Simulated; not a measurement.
# 1T-MnSeTe bilayer (AA) in a perpendicular field, part 2 of 3

Aim: how the 1T-MnSeTe bilayer (AA) screens a field along its normal, and what the field does to its bands. A positive field points along +c.

Plane-wave DFT, r2SCAN-D4, built-in PAW.

So far. Step 2 (Relaxing the slab): The lattice constant a goes from 3.637 to 3.678 Å.

In doubt: warnings of the run leave room for a lower electronic state, so energies may not be the lowest and differences between runs may mislead.

**3. Single point, field 0**

A sawtooth potential applies the field, turning back in the middle of the vacuum. With the dipole correction the typed value is the field outside the slab. The induced dipole is small, so the SCF threshold is tight.

The cell differs from the one that the last finished run ended in (c 49.041 → 27.198 Å).

Input file input.yaml:

```yaml
crystal:
  lattice:
    - [3.6779786189, 0.0, 0.0]
    - [-1.8389893094, 3.1852229185, 0.0]
    - [0.0, 0.0, 27.1975628986]
  atoms:
    - { symbol: Te, position: [0.6666666667, 0.3333333333, 0.3309120024], spin: -0.2 }
    - { symbol: Mn, position: [0.0, 0.0, 0.3919778823], spin: 3.41 }
    - { symbol: Se, position: [0.3333333333, 0.6666666667, 0.4400766955], spin: -0.11 }
    - { symbol: Te, position: [0.6666666667, 0.3333333333, 0.5605966615], spin: 0.2 }
    - { symbol: Mn, position: [0.0, 0.0, 0.6209399436], spin: -3.36 }
    - { symbol: Se, position: [0.3333333333, 0.6666666667, 0.6690879976], spin: 0.12 }
magnetization:
  spin_polarized: true
kpoints:
  mp_grid: { grid: [18, 18, 1] }
  band_path:
    path: [[0, 0, 0], [0.5, 0, 0], [0.33333333, 0.33333333, 0], [0, 0, 0]]
    npoints: 16
hamiltonian:
  xc: r2scan
  dispersion: d4
scf:
  occupations: { method: fermi_dirac, width: 0.02585 }
  convergence: { dr2_threshold: 1.0e-10 }
efield:
  axis: 3
  dipole_correction: true
  ramp_position: 0.97
  ramp_width: 0.06
  amplitude: 0
output:
  dos: { projected: true, e_range: [-6, 5] }
  bader: true
  write_potential: true
  write_density: true
  volumetric_format: npy
  elf: true
```

On the command line:

```console
dft run input.yaml --threads 4 --pin off --max-ram 12288MiB --backend cpu --events-out ev --progress --plain --runs-dir out
```

Numbers of over 12 decimals in the logs are rounded to 6 here.

Log:

```text
[...]
Crystal: 6 atoms, lattice volume = 318.624 Å³
Basis set: ecut = 500 eV, 8139 PW (Γ), exchange–correlation on 108×108×800 points (64 copies of the dense FFT grid, shifted against one another)
Bands: 61, of which v1, the nominal top of the filled ones, is band 47 counted from 1 (46 counted from 0)
Symmetry: 6 space group operations
k-points: 37 of 324 (time reversal used)
[...]
Starting moments: Σ|m| = 7.4 μB on 6 of 6 sites
[...]
SCF iter   1: F=—  HF=-32756.423992 eV  |F-HF|=—  |Δ(HF+E_count)|=         —  Δρ=1.48e-2 (↑1.48e-2 ↓1.46e-2)  dr2=2.01e0  dr2_τ=1.87e-2  dr2_m=4.00e-1  M=0.060 μB ∫|m|=7.855 μB  β_m=0.61  ethr=1.20e-3  p=-0.000 e·Å  D=-3.90e-8 V/Å  ΔV_dip=0.00 eV  dr2_dipole=3.91e-1  V_vac-E_F(+/−)=5.81/5.81 eV  ⟨swp⟩=3.6  Hψ=30450  notcnv=0
[...]
efield: sawtooth ramp at fractional position 0.9700 (set: `efield.ramp_position`, or a place that a band, a saddle search or an elastic batch's reference lends), width 0.0600; the density the first Hamiltonian is built on has a dipole p = -0.000 e·Å; the dipole correction subtracts the counter field D = -3.90e-8 V/Å, which shifts the + side's vacuum level by +0.00 eV against the − side's; the planar-averaged density in the ramp window peaks in size at 4.7e-7 e/Å³
[...]
SCF iter   2: F=—  HF=-32755.480245 eV  |F-HF|=—  |Δ(HF+E_count)|=   9.44e-1  Δρ=7.80e-3 (↑7.80e-3 ↓7.73e-3)  dr2=3.79e-1  dr2_τ=8.33e-3  dr2_m=9.69e-2  M=0.072 μB ∫|m|=7.929 μB  β_m=0.95  ethr=1.20e-3  p=-0.022 e·Å  D=-1.24e-2 V/Å  ΔV_dip=0.34 eV  dr2_dipole=8.84e-3  V_vac-E_F(+/−)=5.18/4.84 eV  ⟨swp⟩=3.6  Hψ=9610  notcnv=0  defer=496  κ⁻¹=1.0e0(r=1)
[...]
SCF iter  21: F=-32757.684631 eV  HF=-32757.684631 eV  |F-HF|=4.37e-11  |Δ(HF+E_count)|=  1.46e-11  Δρ=1.69e-8 (↑1.69e-8 ↓6.46e-9)  dr2=3.83e-12  dr2_τ=7.73e-15  dr2_m=2.40e-13  M=0.108 μB ∫|m|=8.334 μB  ethr=1.00e-12  p=-0.044 e·Å  D=-2.50e-2 V/Å  ΔV_dip=0.68 eV  dr2_dipole=9.79e-13  V_vac-E_F(+/−)=5.46/4.78 eV  ⟨swp⟩=4.0  Hψ=11274  notcnv=0
SCF 1 converged in 21 iterations: F = -32757.684631 eV  dr2 = 3.83e-12
[...]
WARN: an SCF from ferrimagnetic starting moments (-0.20, -3.47, -0.11, 0.20, -3.41, 0.12 Bohr magnetons, atom by atom) was not made, by what the run has read of turns of its moments that order reads lower: the deck asks for what bars it, or types moments that do (magnetization.spin_polarized, in the input reference, names some of the keys), or the run goes by scf.lower_state_search: light, the default, which as a rule tries one only behind a close that has lost an order of both signs, or on which an open d or half-filled 4f shell of a PAW file has lost a moment that was set nearer to Hund's than to what is left; [rest of the remark cut]
[...]
this state was not tested for a lower state beside it, because the mixer in use, unlike msr1, does not test its closes by its own steps (another_mixer; see scf.mixing.algorithm and scf.lower_state_search)
NSCF: frozen V_eff on 49 k-points
efield: sawtooth ramp at fractional position 0.9700 (kept from the solve that this one continues, or follows in the run), width 0.0600; the density the first Hamiltonian is built on has a dipole p = -0.044 e·Å; the dipole correction subtracts the counter field D = -2.50e-2 V/Å, which shifts the + side's vacuum level by +0.68 eV against the − side's; the planar-averaged density in the ramp window peaks in size at 5.1e-7 e/Å³
SCF converged after 21 iterations
[...]
Magnetization: 0.1081 μB (47.0541 up, 46.9459 down)
Absolute magnetization: 8.3243 μB (∫|ρ↑−ρ↓|, with the PAW one-centre terms)
[...]
Per-site moments (μB) at R_I (Å): [(-0.204566, 1.112036), (3.417634, 1.028812), (-0.107962, 1.028812), (0.206554, 1.107060), (-3.355960, 1.029102), (0.125166, 1.029102)]
Free energy (F): -32757.684631 eV
[...]
Internal energy: -32757.680534 eV  (E = F + TS)
E sigma→0 (E₀):  -32757.682583 eV
Entropy (-TS):   -0.004096 eV (-0.683 meV/atom)
Fermi energy:    1.605434 eV
Dipole field:    D = -0.025034 V/Å  (p = -0.044081 e·Å, saw-weighted, corrected)
Work function:   Φ+ = 5.4576 eV   Φ− = 4.7768 eV
Levels:          The Fermi level and band energies are counted from a zero that moves with the ramp; work functions are not
[...]
--- Band table (eV; the first three rows and the last of 74) ---
  k-point 0 ↑: bands = [... 43 lower, 1.8802, 1.8802, 1.9727, 1.9727, 2.4937, 2.4937, 3.1519, 3.5650, ... 10 higher]
  k-point 1 ↑: bands = [... 43 lower, 1.5471, 1.7153, 1.7730, 1.8865, 2.5774, 2.6680, 3.2313, 3.3072, ... 10 higher]
  k-point 2 ↑: bands = [... 43 lower, 0.9916, 1.3795, 1.5043, 1.7183, 2.6066, 2.7251, 2.9427, 3.3786, ... 10 higher]
  k-point 36 ↓: bands = [... 43 lower, -0.8908, -0.8641, -0.6662, -0.5129, 1.6106, 2.3247, 3.0770, 3.2525, ... 10 higher]
--- Bader charges: 6 sites ---
  site symbol  charge [e]  shift [e]    m [muB]
     0     Te     -0.3735     0.0011    -0.3374
     1     Mn      1.0130     0.0021     3.5895
     2     Se     -0.6871     0.0010    -0.1137
     3     Te     -0.3173     0.0012     0.3515
     4     Mn      1.0056     0.0022    -3.5259
     5     Se     -0.6408     0.0010     0.1441
  estimated error of the sums over rays = 5.1e-4 e
```

The job ended after 2.6 min (4 threads of Intel Xeon Platinum 8375C at 2.90GHz (Ice Lake), shared host; peak memory 2.7 GiB; 10 min of CPU time).

Reading the cycles: dr2 is the Hartree energy of the density residual (eV), the measure of convergence; HF is the Harris–Foulkes estimate of the energy, which meets the free energy F at convergence.

This step gave:

```yaml
energy_at_zero_smearing: -32757.6826 eV
total_moment: 0.1081 μB
site_moments: -0.2046, 3.418, -0.1080, 0.2066, -3.356, 0.1252 μB
work_function_upper_face: 5.458 eV
work_function_lower_face: 4.777 eV
dipole_along_the_normal: -0.04408 e·Å
step_between_the_vacuum_levels: 0.6809 eV
```

Running mean over a fixed 2.6 Å (it still follows the layers) of the planar mean; the ramp of the sawtooth is left out. Electron's electrostatic potential energy less the Fermi level against z:

z (Å), electron's electrostatic potential energy less the Fermi level (eV) and a bar from the least value:
```
      3.5       4.78 ############################
      4.0       4.78 ############################
      4.5       4.78 ############################
      5.0       4.77 ############################
      5.5       4.76 ############################
      6.0       4.71 ############################
      6.5       4.49 ###########################
      7.0       3.63 #########################
      7.5       2.32 ######################
      8.0       1.39 ###################
      8.5      -0.19 ###############
      9.0      -1.95 ##########
      9.5      -3.73 ######
     10.0      -4.78 ###
     10.5      -5.73 
     11.0      -5.75 
     11.5      -4.99 ##
     12.0      -2.90 ########
     12.5      -0.58 ##############
     13.0       0.94 ##################
     13.5       1.24 ###################
     14.0       1.41 ###################
     14.5       0.57 #################
     15.0      -1.14 #############
     15.5      -3.07 #######
     16.0      -4.42 ####
     16.5      -5.40 #
     17.0      -5.92 
     17.5      -5.45 #
     18.0      -3.90 #####
     18.5      -1.40 ############
     19.0       0.91 ##################
     19.5       2.74 #######################
     20.0       4.27 ###########################
     20.5       5.18 #############################
     21.0       5.40 ##############################
     21.5       5.44 ##############################
     22.0       5.45 ##############################
     22.5       5.46 ##############################
     23.0       5.46 ##############################
     23.5       5.46 ##############################
     24.0       5.46 ##############################
```

The density of states has structure finer than the step of the table below, so its rows give means over 0.2 eV, whole bins alone (the curve runs from -6 to 1.99 eV). Peaks (eV: height): total -4.21: 18.7, -4.02: 13.9, -3.66: 16.2, -3.16: 14.7, -3.02: 13.5, -2.55: 13.7, 1.83: 24.3; up -4.81: 7.52, -4.21: 10.3, -3.66: 10.0, -3.02: 7.34, -2.55: 9.46, 1.53: 8.64, 1.80: 11.3; down -4.21: 8.31, -4.02: 9.07, -3.68: 10.5, -3.16: 7.35, -2.61: 7.33, 0.89: 7.26, 1.83: 16.4.

The density of states by energy, zero at the Fermi level; means over each step; values in states/eV a cell:

```csv
energy (eV),total,up,down
-5.8,1.11,0.565,0.550
-5.6,2.09,1.13,0.962
-5.4,3.39,1.74,1.65
-5.2,3.63,1.86,1.76
-5.0,5.33,2.52,2.81
-4.8,7.23,3.81,3.42
-4.6,5.75,2.61,3.14
-4.4,8.16,3.92,4.24
-4.2,9.93,5.37,4.56
-4.0,8.10,3.90,4.19
-3.8,3.42,1.56,1.86
-3.6,9.82,4.77,5.04
-3.4,5.14,2.06,3.08
-3.2,8.99,4.82,4.17
-3.0,8.79,4.60,4.19
-2.8,6.27,3.29,2.97
-2.6,9.16,4.43,4.73
-2.4,4.47,2.63,1.84
-2.2,4.91,2.33,2.57
-2.0,5.15,2.52,2.63
-1.8,5.64,2.68,2.96
-1.6,5.76,2.89,2.87
-1.4,4.30,2.11,2.20
-1.2,3.29,1.73,1.56
-1.0,2.40,1.17,1.24
-0.8,2.01,0.946,1.06
-0.6,2.04,0.881,1.16
-0.4,1.67,0.778,0.894
-0.2,1.81,1.30,0.509
0.0,2.02,1.03,0.982
0.2,2.19,1.23,0.964
0.4,3.13,1.49,1.64
0.6,2.59,1.05,1.54
0.8,5.81,3.22,2.58
1.0,4.73,2.29,2.44
1.2,6.33,2.87,3.46
1.4,4.11,2.06,2.05
1.6,8.86,4.52,4.34
1.8,10.8,5.38,5.46
```

Projected DOS per atom over height of the atomic layer and energy from the Fermi level. Layers: Te Mn Se Te Mn Se from below.

Ten even steps from '0' (0.10 states/eV) to '9' (3.27 states/eV), each cell a mean:
```
190180
160170
150150
221121
101101
001000
000000
000101
101101
302202
312313
312212
234234
243243
162162
071171
162162
353254
223232
122221
111110
000000
```
Columns: height of the atomic layer (Å) from 9 to 18.2 (not evenly spaced); rows upwards: energy from the Fermi level (eV) from -5.96 to 1.96.

Projected DOS per atom, spin up over height of the atomic layer and energy from the Fermi level. Layers: Te Mn Se Te Mn Se from below.

Ten even steps from '0' (0.01 states/eV) to '9' (2.90 states/eV), each cell a mean:
```
000090
100070
100050
211010
111000
001000
000000
000000
101100
101201
101201
111101
110223
140113
060101
080000
062101
151203
122101
021100
011100
000000
```
Columns: height of the atomic layer (Å) from 9 to 18.2 (not evenly spaced); rows upwards: energy from the Fermi level (eV) from -5.96 to 1.96.

Projected DOS per atom, spin down over height of the atomic layer and energy from the Fermi level. Layers: Te Mn Se Te Mn Se from below.

Values in states/eV, 22 rows by 6 columns, each cell a mean:
```
0.31 3.22 0.15 0.21 0.05 0.06
0.16 1.95 0.07 0.39 0.12 0.18
0.08 1.56 0.08 0.48 0.21 0.28
0.01 0.47 0.03 0.69 0.43 0.54
0.02 0.05 0.02 0.47 0.31 0.46
0.06 0.04 0.04 0.24 0.17 0.34
0.12 0.07 0.07 0.21 0.04 0.29
0.18 0.09 0.11 0.29 0.07 0.36
0.32 0.11 0.19 0.27 0.11 0.34
0.67 0.18 0.40 0.40 0.18 0.51
0.71 0.23 0.41 0.54 0.29 0.65
0.78 0.28 0.32 0.38 0.32 0.39
0.54 0.71 1.15 0.27 0.41 0.24
0.46 0.36 0.85 0.41 1.11 0.32
0.45 0.18 0.59 0.34 1.86 0.21
0.13 0.09 0.28 0.27 2.46 0.23
0.32 0.09 0.31 0.23 1.93 0.58
0.86 0.21 0.95 0.32 1.70 0.48
0.41 0.11 0.48 0.52 0.95 0.55
0.30 0.12 0.29 0.41 0.70 0.41
0.25 0.09 0.18 0.31 0.37 0.25
0.01 0.00 0.01 0.19 0.20 0.14
```
Columns: height of the atomic layer (Å) from 9 to 18.2 (not evenly spaced); rows upwards: energy from the Fermi level (eV) from -5.96 to 1.96.

Deep bands are left out, so band numbers here count from the lowest band kept and differ from the log's. The electronic bands at the labelled points (eV, zero at the Fermi level; # counts the bands kept):

| point | up #13 | up #14 | up #15 | up #16 | down #13 | down #14 | down #15 | down #16 |
| --- | --- | --- | --- | --- | --- | --- | --- | --- |
| Γ | 0.27 | 0.37 | 0.37 | 0.89 | 0.34 | 0.38 | 0.38 | 0.96 |
| halfway | -1.05 | -0.83 | -0.62 | 0.22 | -0.97 | -0.81 | -0.62 | 0.28 |
| M | -1.79 | -1.77 | -1.62 | 0.67 | -1.85 | -1.71 | -1.61 | 0.66 |
| halfway | -2.35 | -2.17 | -1.78 | 0.21 | -2.22 | -2.03 | -1.89 | 0.32 |
| K | -2.39 | -2.23 | -2.16 | -0.20 | -2.47 | -2.27 | -2.12 | 0.01 |
| halfway | -1.71 | -1.31 | -0.61 | 0.37 | -1.65 | -1.29 | -0.65 | 0.47 |
| Γ | 0.27 | 0.37 | 0.37 | 0.89 | 0.34 | 0.38 | 0.38 | 0.96 |

Spin density in the ca plane at fractional y = 0.000, with atoms of Mn within 0.2 Å of it.

Ten even steps from '0' (-5.3 e/Å³) to '9' (5.7 e/Å³), each cell a mean:
```
44444444444444444456875444444444444431144444
44444444444444444445554444444444444444444444
44444444444444444444444444444444444444444444
44444444444444444444444444444444444444444444
44444444444444444444444444444444444444444444
44444444444444444444444444444444444444444444
44444444444444444444444444444444444444444444
44444444444444444444554444444444444444444444
44444444444444444445665444444444444443344444
44444444444444444456985444444444444430034444
```
Columns run along c (16.0 Å, from fractional 0.12 to 0.71 of the cell), rows up along a (3.7 Å). Atoms in or near the plane, at fractional coordinates: Mn at (0.39, 0.00), Mn at (0.62, 0.00).

Valence density in the ca plane at fractional y = 0.000, with atoms of Mn within 0.2 Å of it. It is the smooth field of the valence electrons, not physical close to the nuclei.

Values in e/Å³, 6 rows by 16 columns, each cell a mean:
```
 0  0  0  0  0  0  0  9  1  0  0  0  0  7  2  0
 0  0  0  0  0  0  0  0  0  0  0  0  0  0  0  0
 0  0  0  0  0  0  0  0  0  0  0  0  0  0  0  0
 0  0  0  0  0  0  0  0  0  0  0  0  0  0  0  0
 0  0  0  0  0  0  0  1  0  0  0  0  0  1  1  0
 0  0  0  0  0  0  1 14  1  0  0  0  0 12  4  0
```
Columns run along c (16.0 Å, from fractional 0.12 to 0.71 of the cell), rows up along a (3.7 Å). Atoms in or near the plane, at fractional coordinates: Mn at (0.39, 0.00), Mn at (0.62, 0.00).

Electrostatic potential energy in the ca plane at fractional y = 0.000, with atoms of Mn within 0.2 Å of it. With pseudopotentials it is smooth inside the atoms' cores, unlike the true potential.

Values in eV, 6 rows by 16 columns, each cell a mean:
```
  7   7   7   6   6   5  -5 -41 -10   5   6   5   0 -37 -20   5
  7   7   7   6   6   2   0  -7   0   4   6   3   0  -6  -2   4
  7   7   7   6   5  -4  -2   3   0   2   5  -2  -5   3   1   0
  7   7   7   6   5  -3  -1   2   0   3   5   0  -4   2   1   1
  7   7   7   6   6   3  -1 -17  -2   5   6   4   1 -15  -6   4
  7   7   7   6   6   5  -8 -45 -14   5   6   5  -1 -42 -25   5
```
Columns run along c (16.0 Å, from fractional 0.12 to 0.71 of the cell; values clipped at the 3rd and 97th percentile), rows up along a (3.7 Å). Atoms in or near the plane, at fractional coordinates: Mn at (0.39, 0.00), Mn at (0.62, 0.00).

The work function of the upper face is 5.46 eV.

**4. Atoms held, field 0.1 V/Å**

Edit input.yaml of step 3 so:

```diff
@@ -28,8 +28,6 @@
   dipole_correction: true
-  ramp_position: 0.97
-  ramp_width: 0.06
-  amplitude: 0
+  ramp_position: 0.9596
+  ramp_width: 0.0743
+  amplitude: 0.1
 output:
-  dos: { projected: true, e_range: [-6, 5] }
-  bader: true
   write_potential: true
@@ -37,2 +35 @@
   volumetric_format: npy
-  elf: true
```

Log:

```text
[...]
Crystal: 6 atoms, lattice volume = 318.624 Å³
Basis set: ecut = 500 eV, 8139 PW (Γ), exchange–correlation on 108×108×800 points (64 copies of the dense FFT grid, shifted against one another)
Bands: 61, of which v1, the nominal top of the filled ones, is band 47 counted from 1 (46 counted from 0)
Symmetry: 6 space group operations
[...]
k-point 1 ↑: bands = [... 43 lower, 1.5513, 1.7188, 1.7699, 1.8835, 2.5802, 2.6710, 3.2375, 3.2999, ... 10 higher]
  k-point 2 ↑: bands = [... 43 lower, 0.9872, 1.3835, 1.5026, 1.7146, 2.6094, 2.7180, 2.9458, 3.3846, ... 10 higher]
  k-point 36 ↓: bands = [... 43 lower, -0.8895, -0.8637, -0.6736, -0.5088, 1.6208, 2.3325, 3.0731, 3.2471, ... 10 higher]
[key lines of the parts left out:]
SCF converged after 20 iterations
Magnetization: 0.1163 μB (47.0581 up, 46.9419 down)
Free energy (F): -32757.683977 eV
Fermi energy:    1.609963 eV
Dipole field:    D = 0.017599 V/Å  (p = 0.030988 e·Å, saw-weighted, corrected)
```

Run time: 2.3 min. Hardware: 4 threads; peak memory 2.7 GiB.

The dipole is 0.0310 e·Å, 0.0751 e·Å from its value without field.

**5. Single point, field -0.1 V/Å**

Edit input.yaml of step 4 so:

```diff
@@ -30,3 +30,3 @@
   ramp_width: 0.0743
-  amplitude: 0.1
+  amplitude: -0.1
 output:
```

Log:

```text
[...]
Crystal: 6 atoms, lattice volume = 318.624 Å³
Basis set: ecut = 500 eV, 8139 PW (Γ), exchange–correlation on 108×108×800 points (64 copies of the dense FFT grid, shifted against one another)
Bands: 61, of which v1, the nominal top of the filled ones, is band 47 counted from 1 (46 counted from 0)
Symmetry: 6 space group operations
[...]
k-point 1 ↑: bands = [... 43 lower, 1.5473, 1.7160, 1.7792, 1.8927, 2.5791, 2.6696, 3.2295, 3.3174, ... 10 higher]
  k-point 2 ↑: bands = [... 43 lower, 0.9996, 1.3800, 1.5094, 1.7250, 2.6083, 2.7352, 2.9442, 3.3769, ... 10 higher]
  k-point 36 ↓: bands = [... 43 lower, -0.8886, -0.8609, -0.6553, -0.5130, 1.6046, 2.3211, 3.0835, 3.2607, ... 10 higher]
[key lines of the parts left out:]
SCF converged after 20 iterations
Magnetization: 0.0992 μB (47.0496 up, 46.9504 down)
Free energy (F): -32757.692795 eV
Fermi energy:    1.605204 eV
Dipole field:    D = -0.067706 V/Å  (p = -0.119219 e·Å, saw-weighted, corrected)
```

The job ended after 2.2 min (4 threads; peak memory 2.7 GiB).

The dipole is -0.119 e·Å, -0.0751 e·Å from its value without field.

**6. Atoms held, field 0.2 V/Å**

Edit input.yaml of step 5 so:

```diff
@@ -30,3 +30,3 @@
   ramp_width: 0.0743
-  amplitude: -0.1
+  amplitude: 0.2
 output:
```

Log:

```text
[...]
Crystal: 6 atoms, lattice volume = 318.624 Å³
Basis set: ecut = 500 eV, 8139 PW (Γ), exchange–correlation on 108×108×800 points (64 copies of the dense FFT grid, shifted against one another)
Bands: 61, of which v1, the nominal top of the filled ones, is band 47 counted from 1 (46 counted from 0)
Symmetry: 6 space group operations
[...]
k-point 1 ↑: bands = [... 43 lower, 1.5531, 1.7199, 1.7632, 1.8769, 2.5808, 2.6718, 3.2413, 3.2889, ... 10 higher]
  k-point 2 ↑: bands = [... 43 lower, 0.9795, 1.3851, 1.4976, 1.7072, 2.6099, 2.7073, 2.9466, 3.3883, ... 10 higher]
  k-point 36 ↓: bands = [... 43 lower, -0.8916, -0.8665, -0.6838, -0.5073, 1.6286, 2.3378, 3.0654, 3.2377, ... 10 higher]
[key lines of the parts left out:]
SCF converged after 20 iterations
Magnetization: 0.1240 μB (47.0620 up, 46.9380 down)
Free energy (F): -32757.690825 eV
Fermi energy:    1.612091 eV
Dipole field:    D = 0.060176 V/Å  (p = 0.105960 e·Å, saw-weighted, corrected)
```

The job ended after 2.2 min (4 threads; peak memory 2.7 GiB; 8.8 min of CPU time).

The dipole is 0.106 e·Å, 0.150 e·Å from its value without field.

(Part 2 of 3 ends here.)

[Logs are printed without paths, hosts, clocks, repeated set-up lines and the standing remarks that a program may print on its own settings, such as how far it seeks lower states.]

[Hosts, paths, dates, database ids (printed as entryN), source tags and the programs' standing remarks are cut or masked in the printed files.]

[Maps of the electrostatic potential energy from the program leave out the sawtooth potential of an applied field or a dipole correction, so their vacuum need not be flat; planar profiles and work functions include it.]

[The density of states shown here was stored with 400 of the rows of the run's finer table, so its peaks can read low, often by over a quarter, or be missed, and its means over a window can be off by a tenth or more.]
